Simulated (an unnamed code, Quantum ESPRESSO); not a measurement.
# 1T-SiS2, layer by layer, part 4 of 8

What does each added layer of 1T-SiS2 bring in screening, and what does it do to the gap?

Quantum ESPRESSO 7.5; plane-wave DFT, RPBE, GBRV ultrasoft pseudopotentials made under PBE; geometry by the unnamed code with PAW datasets.

So far. Step 6 (Electrostatic potential, 1 layer): The slope in the vacuum is 0.100 eV/Å for an applied 0.10 V/Å, as it should be. Step 7 (Band structure, 1 layer: no field): Along this path the valence top lies between Γ and M and the conduction bottom at M.

### Step 9. Geometry from the unnamed code, 2 layers

Level of this step: plane-wave DFT, PBE-D3(BJ), unnamed-code PAW (unnamed code).

System of this step: 1T-SiS2, 2 layers, AA stacking. The cell holds 6 atoms: 4 S and 2 Si. Its edges and angles: a = 3.300 Å, b = 3.300 Å, c = 23.878 Å, α = 90.0°, β = 90.0°, γ = 120.0°. It derives from SiS2. Vacuum lies along c.

File input.yaml:

```yaml
crystal:
  lattice:
    - [3.3, 0.0, 0.0]
    - [-1.65, 2.8578838325, 0.0]
    - [0.0, 0.0, 23.877708764]
  atoms:
    - { symbol: S, position: [0.6666666667, 0.3333333333, 0.3559805542] }
    - { symbol: Si, position: [0.0, 0.0, 0.3934392233] }
    - { symbol: S, position: [0.3333333333, 0.6666666667, 0.4308978924] }
    - { symbol: S, position: [0.6666666667, 0.3333333333, 0.5691021076] }
    - { symbol: Si, position: [0.0, 0.0, 0.6065607767] }
    - { symbol: S, position: [0.3333333333, 0.6666666667, 0.6440194458] }
kpoints:
  mp_grid: { grid: [12, 12, 1] }
hamiltonian:
  xc: pbe
  dispersion: d3bj
scf:
  occupations: { method: fermi_dirac, width: 0.05 }
  convergence: { dr2_threshold: 1.0e-08 }
efield:
  axis: 3
  dipole_correction: true
  ramp_position: 0.97
  ramp_width: 0.04
relax:
  f_tol: 0.01
  cell: { fix: [c, alpha, beta] }
output:
  write_potential: true
  write_density: true
  volumetric_format: npy
```

Launch:

```
$ dft run input.yaml --threads 4 --pin off --max-ram 8192MiB --backend cpu --events-out ev --progress --plain --runs-dir out
```

Numbers of over 12 decimals in the logs are rounded to 6 here.

Log:

```text
[...]
Crystal: 6 atoms, lattice volume = 225.191 Å³
Basis set: ecut = 420 eV, 4519 PW (Γ), exchange–correlation on 48×48×320 points (8 copies of the dense FFT grid, shifted against one another)
Bands: 22, of which v1, the nominal top of the filled ones, is band 16 counted from 1 (15 counted from 0)
Symmetry: 6 space group operations
k-points: 19 of 144 (time reversal used)
[...]
SCF iter   1: F=—  HF=-4879.264602 eV  |F-HF|=—  |Δ(HF+E_count)|=         —  Δρ=3.13e-3  dr2=1.63e-2  ethr=1.77e-3  p=0.000 e·Å  D=2.19e-4 V/Å  ΔV_dip=-0.01 eV  dr2_dipole=5.85e-7  V_vac-E_F(+/−)=4.78/4.79 eV  ⟨swp⟩=10.5  Hψ=3395  notcnv=0
[...]
SCF iter  10: F=-4879.257990 eV  HF=-4879.257990 eV  |F-HF|=2.74e-9  |Δ(HF+E_count)|=   1.17e-8  Δρ=6.86e-7  dr2=1.07e-9  ethr=3.13e-11  p=0.000 e·Å  D=1.99e-6 V/Å  ΔV_dip=-0.00 eV  dr2_dipole=3.02e-11  V_vac-E_F(+/−)=4.77/4.77 eV  ⟨swp⟩=10.9  Hψ=3329  notcnv=0
SCF 1 converged in 10 iterations: F = -4879.257990 eV  dr2 = 1.07e-9
[...]
relax step   1: F+E_penalty+E_count = -4879.25798991 eV  Δ(F+E_penalty+E_count) = +0.000e0 eV  max|allowed force component| = 6.348e0 eV/Å  Δτ_max = 0.0000 Å  P = +17.396 GPa  Ω = 225.191 Å³  fix = [c, alpha, beta]  reactions: c +15.931 GPa  (10 SCF iters, accepted)
Crystal: 6 atoms, lattice volume = 230.736 Å³
Basis set: ecut = 420 eV, 4579 PW (Γ), exchange–correlation on 48×48×320 points (8 copies of the dense FFT grid, shifted against one another)
[...]
SCF iter  11: F=-4883.321825 eV  HF=-4883.321825 eV  |F-HF|=6.21e-10  |Δ(HF+E_count)|=   1.46e-9  Δρ=2.60e-7  dr2=6.25e-10  ethr=3.13e-11  p=0.000 e·Å  D=1.92e-6 V/Å  ΔV_dip=-0.00 eV  dr2_dipole=9.55e-11  V_vac-E_F(+/−)=5.54/5.54 eV  ⟨swp⟩=9.4  Hψ=2750  notcnv=0
SCF 2 converged in 11 iterations: F = -4883.321825 eV  dr2 = 6.25e-10
[...]
relax step   2: F+E_penalty+E_count = -4883.32182529 eV  Δ(F+E_penalty+E_count) = -4.064e0 eV  max|allowed force component| = 3.367e0 eV/Å  Δτ_max = 0.1948 Å  P = +6.403 GPa  Ω = 230.736 Å³  energy of the carried Pulay correction = -2.894e-4 eV  fix = [c, alpha, beta]  reactions: c +10.383 GPa  (11 SCF iters, accepted)
Crystal: 6 atoms, lattice volume = 224.760 Å³
[...]
SCF iter  11: F=-4884.735009 eV  HF=-4884.735009 eV  |F-HF|=3.58e-9  |Δ(HF+E_count)|=   1.65e-9  Δρ=9.80e-7  dr2=4.69e-9  ethr=3.13e-11  p=0.000 e·Å  D=5.88e-7 V/Å  ΔV_dip=-0.00 eV  dr2_dipole=5.33e-14  V_vac-E_F(+/−)=5.67/5.67 eV  ⟨swp⟩=10.2  Hψ=3118  notcnv=0
SCF 3 converged in 11 iterations: F = -4884.735009 eV  dr2 = 4.69e-9
[...]
relax step   3: F+E_penalty+E_count = -4884.73500947 eV  Δ(F+E_penalty+E_count) = -1.413e0 eV  max|allowed force component| = 7.883e-1 eV/Å  Δτ_max = 0.1944 Å  P = +1.477 GPa  Ω = 224.760 Å³  energy of the carried Pulay correction = +2.282e-5 eV  fix = [c, alpha, beta]  reactions: c +3.771 GPa  (11 SCF iters, accepted)
[...]
relax step   4: F+E_penalty+E_count = -4884.88526926 eV  Δ(F+E_penalty+E_count) = -1.503e-1 eV  max|allowed force component| = 1.317e-1 eV/Å  Δτ_max = 0.2000 Å  P = +0.141 GPa  Ω = 222.006 Å³  energy of the carried Pulay correction = +1.695e-4 eV  fix = [c, alpha, beta]  reactions: c +0.597 GPa  (11 SCF iters, accepted)
[...]
relax step   5: F+E_penalty+E_count = -4884.91358317 eV  Δ(F+E_penalty+E_count) = -2.831e-2 eV  max|allowed force component| = 1.955e-1 eV/Å  Δτ_max = 0.1972 Å  P = +0.014 GPa  Ω = 222.871 Å³  energy of the carried Pulay correction = +1.232e-4 eV  fix = [c, alpha, beta]  reactions: c +0.603 GPa  (11 SCF iters, accepted)
[...]
relax step   6: F+E_penalty+E_count = -4884.91985490 eV  Δ(F+E_penalty+E_count) = -6.272e-3 eV  max|allowed force component| = 3.940e-2 eV/Å  Δτ_max = 0.0149 Å  P = -0.010 GPa  Ω = 221.100 Å³  energy of the carried Pulay correction = +2.182e-4 eV  fix = [c, alpha, beta]  reactions: c -0.033 GPa  (8 SCF iters, accepted)
[...]
relax step   7: F+E_penalty+E_count = -4884.91992457 eV  Δ(F+E_penalty+E_count) = -6.967e-5 eV  max|allowed force component| = 2.901e-4 eV/Å  Δτ_max = 0.0036 Å  P = -0.003 GPa  Ω = 221.132 Å³  energy of the carried Pulay correction = +2.164e-4 eV  fix = [c, alpha, beta]  reactions: c -0.007 GPa  (7 SCF iters, accepted)
[...]
SCF iter   4: F=-4884.919786 eV  HF=-4884.919786 eV  |F-HF|=1.10e-9  |Δ(HF+E_count)|=   4.50e-9  Δρ=1.11e-6  dr2=1.94e-9  ethr=3.13e-11  p=-0.000 e·Å  D=-1.11e-6 V/Å  ΔV_dip=0.00 eV  dr2_dipole=4.13e-12  V_vac-E_F(+/−)=5.68/5.68 eV  ⟨swp⟩=10.8  Hψ=3320  notcnv=0
SCF 8 converged in 4 iterations: F = -4884.919786 eV  dr2 = 1.94e-9
relax step   8: F+E_penalty+E_count = -4884.91978588 eV  Δ(F+E_penalty+E_count) = +1.387e-4 eV  max|allowed force component| = 2.694e-4 eV/Å  Δτ_max = 0.0000 Å  P = -0.006 GPa  Ω = 221.132 Å³  fix = [c, alpha, beta]  reactions: c -0.010 GPa  stress off target by 4.16e-3 GPa on what of the cell is left free  SCF on the basis re-selected at this cell (its energy is not comparable with the rows above)  (4 SCF iters)
basis re-selected at this cell: Δ(F+E_penalty+E_count) = +1.387e-4 eV, ΔP = -0.003 GPa vs the last step (what re-selecting the basis moved, of the pressure what is left beyond the Pulay correction that the steps carried, after the strain that the cell walked since its last selection, with what the two solves' SCF thresholds leave and, on support functions, any second-order correction that the steps lacked; it is no m [...]
[...]
SCF converged after 4 iterations
Free energy (F): -4884.919786 eV
[...]
Internal energy: -4884.919786 eV  (E = F + TS)
E sigma→0 (E₀):  -4884.919786 eV
Entropy (-TS):   -0.000000 eV (-0.000 meV/atom)
Fermi energy:    0.498399 eV
Dipole field:    D = 0.000001 V/Å  (p = 0.000002 e·Å, saw-weighted, corrected)
Work function:   Φ+ = 5.6795 eV   Φ− = 5.6796 eV
[...]
--- Forces (eV/Å), atoms counted from 1 ---
  atom   1  S      0.00000000     0.00000000     0.00021913
  atom   2  Si     0.00000000    -0.00000000     0.00015092
  atom   3  S      0.00000000    -0.00000000     0.00007360
  atom   4  S      0.00000000     0.00000000    -0.00012203
  atom   5  Si     0.00000000     0.00000000    -0.00005335
  atom   6  S      0.00000000    -0.00000000    -0.00026963
  max |Σ_I F_I| component: 1.36e-6 eV/Å
--- Stress (GPa, compression-positive) ---
       -0.004156      -0.000000       0.000000
        0.000000      -0.004156       0.000000
        0.000000       0.000000      -0.010229
  P = ⅓ Tr σ = -0.0062 GPa (-0.062 kbar)
--- Band table (eV; the first three rows and the last of 19) ---
  k-point 0: bands = [... 12 lower, -0.5879, -0.5879, -0.5787, -0.5787, 3.7369, 4.0257, 4.4004, 4.4291, ... 2 higher]
  k-point 1: bands = [... 12 lower, -0.8190, -0.7159, -0.2936, -0.2601, 4.0392, 4.0890, 4.7675, 4.8798, ... 2 higher]
  k-point 2: bands = [... 12 lower, -1.5782, -0.7741, -0.2701, -0.2112, 3.4150, 3.5562, 5.3106, 5.5052, ... 2 higher]
  k-point 18: bands = [... 12 lower, -1.5894, -1.5894, -1.1490, -1.1490, 2.5983, 3.1704, 5.8835, 5.8835, ... 2 higher]
--- Relaxed structure (7 steps of the walk, 7 accepted, 1 SCFs on fresh bases) ---
[...]
cell:  # Å, volume = 221.1320 Å³
    - [3.270123, 0.0, 0]
    - [-1.635062, 2.832010, 0]
    - [0, 0, 23.877708764]
  atoms:
    - { symbol: S, position: [0.666667, 0.333333, 0.323694] }
    - { symbol: Si, position: [-7.627069291257914e-18, 0, 0.379198] }
    - { symbol: S, position: [0.333333, 0.666667, 0.434611] }
    - { symbol: S, position: [0.666667, 0.333333, 0.565389] }
    - { symbol: Si, position: [7.627012939091283e-18, 0, 0.620802] }
    - { symbol: S, position: [0.333333, 0.666667, 0.676306] }
```

Run time: 18 s. Hardware: 4 threads of Arm Neoverse V2, shared host; peak memory 0.46 GiB.

The steps of the relaxation:

```
step  energy less that of the first step (eV)  largest force component (eV/Å)  pressure (GPa)  volume (Å³)
   1                                   0.0000                          6.3484           17.40       225.19
   2                                  -4.0638                          3.3669            6.40       230.74
   3                                  -5.4770                          0.7883            1.48       224.76
   4                                  -5.6273                          0.1317            0.14       222.01
   5                                  -5.6556                          0.1955            0.01       222.87
   6                                  -5.6619                          0.0394           -0.01       221.10
   7                                  -5.6619                          0.0003            0.00       221.13
  8*                                  -5.6618                          0.0003           -0.01       221.13
```

Relaxation steps marked * repeat the geometry before them on a plane-wave basis chosen anew for their cell, so energy and pressure can jump there.

```
cell as run  before  after  change
      a (Å)   3.300  3.270  -0.9 %
      b (Å)   3.300  3.270  -0.9 %
```

The atoms that moved most (Å, along periodic axes as changes of fractional coordinates times the final cell, across vacuum about the mean position):

```
atom     dx     dy      dz  length
  S6  0.000  0.000   0.771   0.771
  S1  0.000  0.000  -0.771   0.771
 Si2  0.000  0.000  -0.340   0.340
 Si5  0.000  0.000   0.340   0.340
  S3  0.000  0.000   0.089   0.089
  S4  0.000  0.000  -0.089   0.089
```

Final coordinates:

```xyz
6
Lattice="3.2701 0.0000 0.0000 -1.6351 2.8320 0.0000 0.0000 0.0000 23.8777" Properties=species:S:1:pos:R:3
S     1.6351    0.9440    7.7291
Si    0.0000    0.0000    9.0544
S     0.0000    1.8880   10.3775
S     1.6351    0.9440   13.5002
Si    0.0000    0.0000   14.8233
S     0.0000    1.8880   16.1486
```

Numbers from this step:

- free energy: -4884.9198 eV
- Fermi energy: 0.4984 eV
- gap by band count: 1.375 eV
- dipole along the normal: 1.81e-6 e·Å
- vacuum level at the upper face over a Fermi level inside the gap: 5.680 eV
- vacuum level at the lower face over a Fermi level inside the gap: 5.680 eV

### Step 10. SCF with pw.x, 2 layers: no field

Level of this step: plane-wave DFT, RPBE, GBRV ultrasoft pseudopotentials made under PBE (Quantum ESPRESSO 7.5). input_dft overrides the functional of the files.

File n2.f0.in:

```
&control
  prefix = 'n2.f0'
  outdir = './out'
  pseudo_dir = './pseudo'
  calculation = 'scf'
  tprnfor = .true.
  tefield = .true.
  dipfield = .true.
/
&system
  ibrav = 0
  nat = 6
  ntyp = 2
  ecutwfc = 40
  ecutrho = 200
  input_dft = 'rpbe'
  occupations = 'smearing'
  smearing = 'fd'
  degauss = 0.004
  edir = 3
  emaxpos = 0.97
  eopreg = 0.04
  eamp = 0.0
  nbnd = 20
/
&electrons
  conv_thr = 1e-09
  mixing_beta = 0.4
  electron_maxstep = 120
  mixing_mode = 'plain'
/
ATOMIC_SPECIES
  S   32.0600  s_pbe_v1.4.uspp.F.UPF
  Si  28.0850  si_pbe_v1.uspp.F.UPF
CELL_PARAMETERS angstrom
  3.27012317570822 0.00000000000000 0.00000000000000
  -1.63506158785411 2.83200974366756 -0.00000000000000
  0.00000000000000 -0.00000000000000 23.87770876400000
ATOMIC_POSITIONS crystal
  S   0.666666666667 0.333333333333 0.323693984844
  Si  -0.000000000000 -0.000000000000 0.379197583078
  S   0.333333333333 0.666666666667 0.434611342065
  S   0.666666666667 0.333333333333 0.565388707610
  Si  0.000000000000 -0.000000000000 0.620802311698
  S   0.333333333333 0.666666666667 0.676306070704
K_POINTS automatic
  12 12 1 0 0 0
```

Launch:

```
$ OMP_NUM_THREADS=1 mpirun -n 4 pw.x -nk 4 -in n2.f0.in > n2.f0.out
```

Log:

```text
[banner, memory and clock lines left out]
Program PWSCF v.7.5 starts
[...]
number of electrons       =        32.00
     number of Kohn-Sham states=           20
     kinetic-energy cutoff     =      40.0000  Ry
     charge density cutoff     =     200.0000  Ry
[...]
number of k points=    74  Fermi-Dirac smearing, width (Ry)=  0.0040
[...]
Dense  grid:    71099 G-vectors     FFT dimensions: (  27,  27, 216)
[...]
negative rho (up, down):  4.150E-04 0.000E+00
[...]
Starting wfcs are   24 randomized atomic wfcs
[...]
negative rho (up, down):  4.007E-04 0.000E+00
[...]
estimated scf accuracy    <       0.15093544 Ry
[...]
negative rho (up, down):  4.107E-04 0.000E+00
[...]
estimated scf accuracy    <       0.02934910 Ry
[...]
negative rho (up, down):  4.159E-04 0.000E+00
[...]
estimated scf accuracy    <       0.00334195 Ry
[...]
negative rho (up, down):  4.207E-04 0.000E+00
[...]
estimated scf accuracy    <       0.00087823 Ry
[...]
negative rho (up, down):  4.223E-04 0.000E+00
[...]
estimated scf accuracy    <       0.00050215 Ry
[...]
negative rho (up, down):  4.239E-04 0.000E+00
[...]
estimated scf accuracy    <       0.00003152 Ry
[...]
negative rho (up, down):  4.246E-04 0.000E+00
[...]
estimated scf accuracy    <       0.00002943 Ry
[...]
negative rho (up, down):  4.249E-04 0.000E+00
[...]
estimated scf accuracy    <       0.00000469 Ry
[...]
negative rho (up, down):  4.250E-04 0.000E+00
[...]
estimated scf accuracy    <       0.00000109 Ry
[...]
negative rho (up, down):  4.250E-04 0.000E+00
[...]
estimated scf accuracy    <       0.00000030 Ry
[...]
negative rho (up, down):  4.250E-04 0.000E+00
[...]
estimated scf accuracy    <       0.00000005 Ry
[...]
negative rho (up, down):  4.251E-04 0.000E+00
[...]
estimated scf accuracy    <       0.00000004 Ry
[...]
negative rho (up, down):  4.251E-04 0.000E+00
[...]
Total length         43.3174 bohr
[...]
estimated scf accuracy    <          1.5E-09 Ry
[...]
negative rho (up, down):  4.251E-04 0.000E+00
[...]
Computed dipole along edir(3) :
        Dipole                0.0000 Ry au,          0.0000 Debye
        Dipole field          0.0000 Ry au,
        Potential amp.       -0.0000 Ry
        Total length         43.3174 bohr
[...]
the Fermi energy is     0.5870 ev
!    total energy              =    -115.94224642 Ry
     estimated scf accuracy    <          9.5E-10 Ry
     smearing contrib. (-TS)   =      -0.00000002 Ry
     internal energy E=F+TS    =    -115.94224639 Ry
[...]
one-electron contribution =    -857.01549666 Ry
     hartree contribution      =     437.63823197 Ry
     xc contribution           =     -42.87517797 Ry
     ewald contribution        =     346.31019626 Ry
     electric field correction =       0.00000000 Ry
     convergence has been achieved in  14 iterations
     negative rho (up, down):  4.251E-04 0.000E+00
[...]
Total force =     0.009654     Total SCF correction =     0.000104
[...]
```

Numbers from this step:

```
free energy                          : -1577.4746 eV
Fermi energy                         : 0.587 eV
dipole along the normal              : 0 e·Å
valence top, on the run's zero       : -0.1613 eV
conduction bottom, on the run's zero : 1.286 eV
gap by band count                    : 1.447 eV
```

### Step 11. Electrostatic potential, 2 layers

File n2.f0.pot.in:

```
&inputpp
  prefix = 'n2.f0'
  outdir = './out'
  filplot = 'n2.f0.pot.dat'
  plot_num = 11
/
```

Launch:

```
$ OMP_NUM_THREADS=1 mpirun -n 4 pp.x -in n2.f0.pot.in > n2.f0.pot.out
```

Read from the output:

- slope of the potential above: 4.02e-5 eV/Å
- upper vacuum line continued to the top atoms, over the valence top: 6.325 eV
- slope of the potential below: -2.82e-5 eV/Å
- lower vacuum line continued to the bottom atoms, over the valence top: 6.325 eV
- vacuum level at the upper face over the valence top of the mesh: 6.325 eV
- vacuum level at the lower face over the valence top of the mesh: 6.325 eV

### Step 12. Self-consistent run, 2 layers: field 0.1 V/Å

n2.f1.in is the input of step 10 with these lines changed:

```diff
@@ -1,3 +1,3 @@
 &control
-  prefix = 'n2.f0'
+  prefix = 'n2.f1'
   outdir = './out'
@@ -22,3 +22,3 @@
   eopreg = 0.04
-  eamp = 0.0
+  eamp = 0.00194469
   nbnd = 20
@@ -30,2 +30,3 @@
   mixing_mode = 'plain'
+  startingpot = 'file'
 /
```

Launch:

```
$ cp -r out/n2.f0.save out/n2.f1.save
$ OMP_NUM_THREADS=1 mpirun -n 4 pw.x -nk 4 -in n2.f1.in > n2.f1.out
```

Log:

```text
[banner, memory and clock lines left out]
Program PWSCF v.7.5 starts
[...]
number of electrons       =        32.00
     number of Kohn-Sham states=           20
     kinetic-energy cutoff     =      40.0000  Ry
     charge density cutoff     =     200.0000  Ry
[...]
number of k points=    74  Fermi-Dirac smearing, width (Ry)=  0.0040
[...]
Dense  grid:    71099 G-vectors     FFT dimensions: (  27,  27, 216)
[...]
The initial density is read from file :
[...]
negative rho (up, down):  4.251E-04 0.000E+00
[...]
Starting wfcs are   24 randomized atomic wfcs
[...]
negative rho (up, down):  4.250E-04 0.000E+00
[...]
estimated scf accuracy    <       0.00815404 Ry
[...]
negative rho (up, down):  4.255E-04 0.000E+00
[...]
estimated scf accuracy    <       0.03425303 Ry
[...]
negative rho (up, down):  4.256E-04 0.000E+00
[...]
estimated scf accuracy    <       0.00013689 Ry
[...]
negative rho (up, down):  4.254E-04 0.000E+00
[...]
estimated scf accuracy    <       0.00002853 Ry
[...]
negative rho (up, down):  4.251E-04 0.000E+00
[...]
estimated scf accuracy    <       0.00000794 Ry
[...]
negative rho (up, down):  4.251E-04 0.000E+00
[...]
estimated scf accuracy    <       0.00000032 Ry
[...]
negative rho (up, down):  4.251E-04 0.000E+00
[...]
estimated scf accuracy    <       0.00000032 Ry
[...]
negative rho (up, down):  4.250E-04 0.000E+00
[...]
estimated scf accuracy    <       0.00000002 Ry
[...]
negative rho (up, down):  4.250E-04 0.000E+00
[...]
estimated scf accuracy    <          5.8E-09 Ry
[...]
negative rho (up, down):  4.250E-04 0.000E+00
[...]
estimated scf accuracy    <          1.1E-09 Ry
[...]
negative rho (up, down):  4.249E-04 0.000E+00
[...]
Computed dipole along edir(3) :
        Dipole                0.0888 Ry au,          0.2258 Debye
        Dipole field          0.0007 Ry au,
        E field amplitude [Ha a.u.]:  1.9447E-03
        Potential amp.        0.1037 Ry
        Total length         43.3174 bohr
[...]
the Fermi energy is     0.6015 ev
!    total energy              =    -115.94241905 Ry
     estimated scf accuracy    <          1.8E-10 Ry
     smearing contrib. (-TS)   =      -0.00000003 Ry
     internal energy E=F+TS    =    -115.94241902 Ry
[...]
one-electron contribution =    -857.01450323 Ry
     hartree contribution      =     437.63731490 Ry
     xc contribution           =     -42.87514788 Ry
     ewald contribution        =     346.31019626 Ry
     electric field correction =      -0.00027908 Ry
     convergence has been achieved in  11 iterations
     negative rho (up, down):  4.249E-04 0.000E+00
[...]
Total force =     0.009865     Total SCF correction =     0.000046
[...]
```

Read from the output:

- free energy: -1577.4770 eV
- Fermi energy: 0.6015 eV
- dipole along the normal: 0.04701 e·Å
- valence top, on the run's zero: -0.1100 eV
- conduction bottom, on the run's zero: 1.257 eV
- gap by band count: 1.367 eV

### Step 13. Electrostatic potential, 2 layers

File n2.f1.pot.in:

```
&inputpp
  prefix = 'n2.f1'
  outdir = './out'
  filplot = 'n2.f1.pot.dat'
  plot_num = 11
/
```

Launch:

```
$ OMP_NUM_THREADS=1 mpirun -n 4 pp.x -in n2.f1.pot.in > n2.f1.pot.out
```

Read from the output:

| Property | Result |
| --- | --- |
| slope of the potential above | 0.1000 eV/Å |
| upper vacuum line continued to the top atoms, over the valence top | 6.250 eV |
| slope of the potential below | 0.09997 eV/Å |
| lower vacuum line continued to the bottom atoms, over the valence top | 6.327 eV |

The slope in the vacuum is 0.100 eV/Å for an applied 0.10 V/Å, as it should be.

(Part 4 of 8 ends here.)

[Logs are printed without paths, hosts, clocks, repeated set-up lines and the standing remarks that a program may print on its own settings, such as how far it seeks lower states.]

[Hosts, paths, dates, database ids (printed as entryN), source tags and the programs' standing remarks are cut or masked in the printed files.]

[Maps of the electrostatic potential energy from the unnamed code leave out the sawtooth potential of an applied field or a dipole correction, so their vacuum need not be flat; planar profiles and work functions include it.]
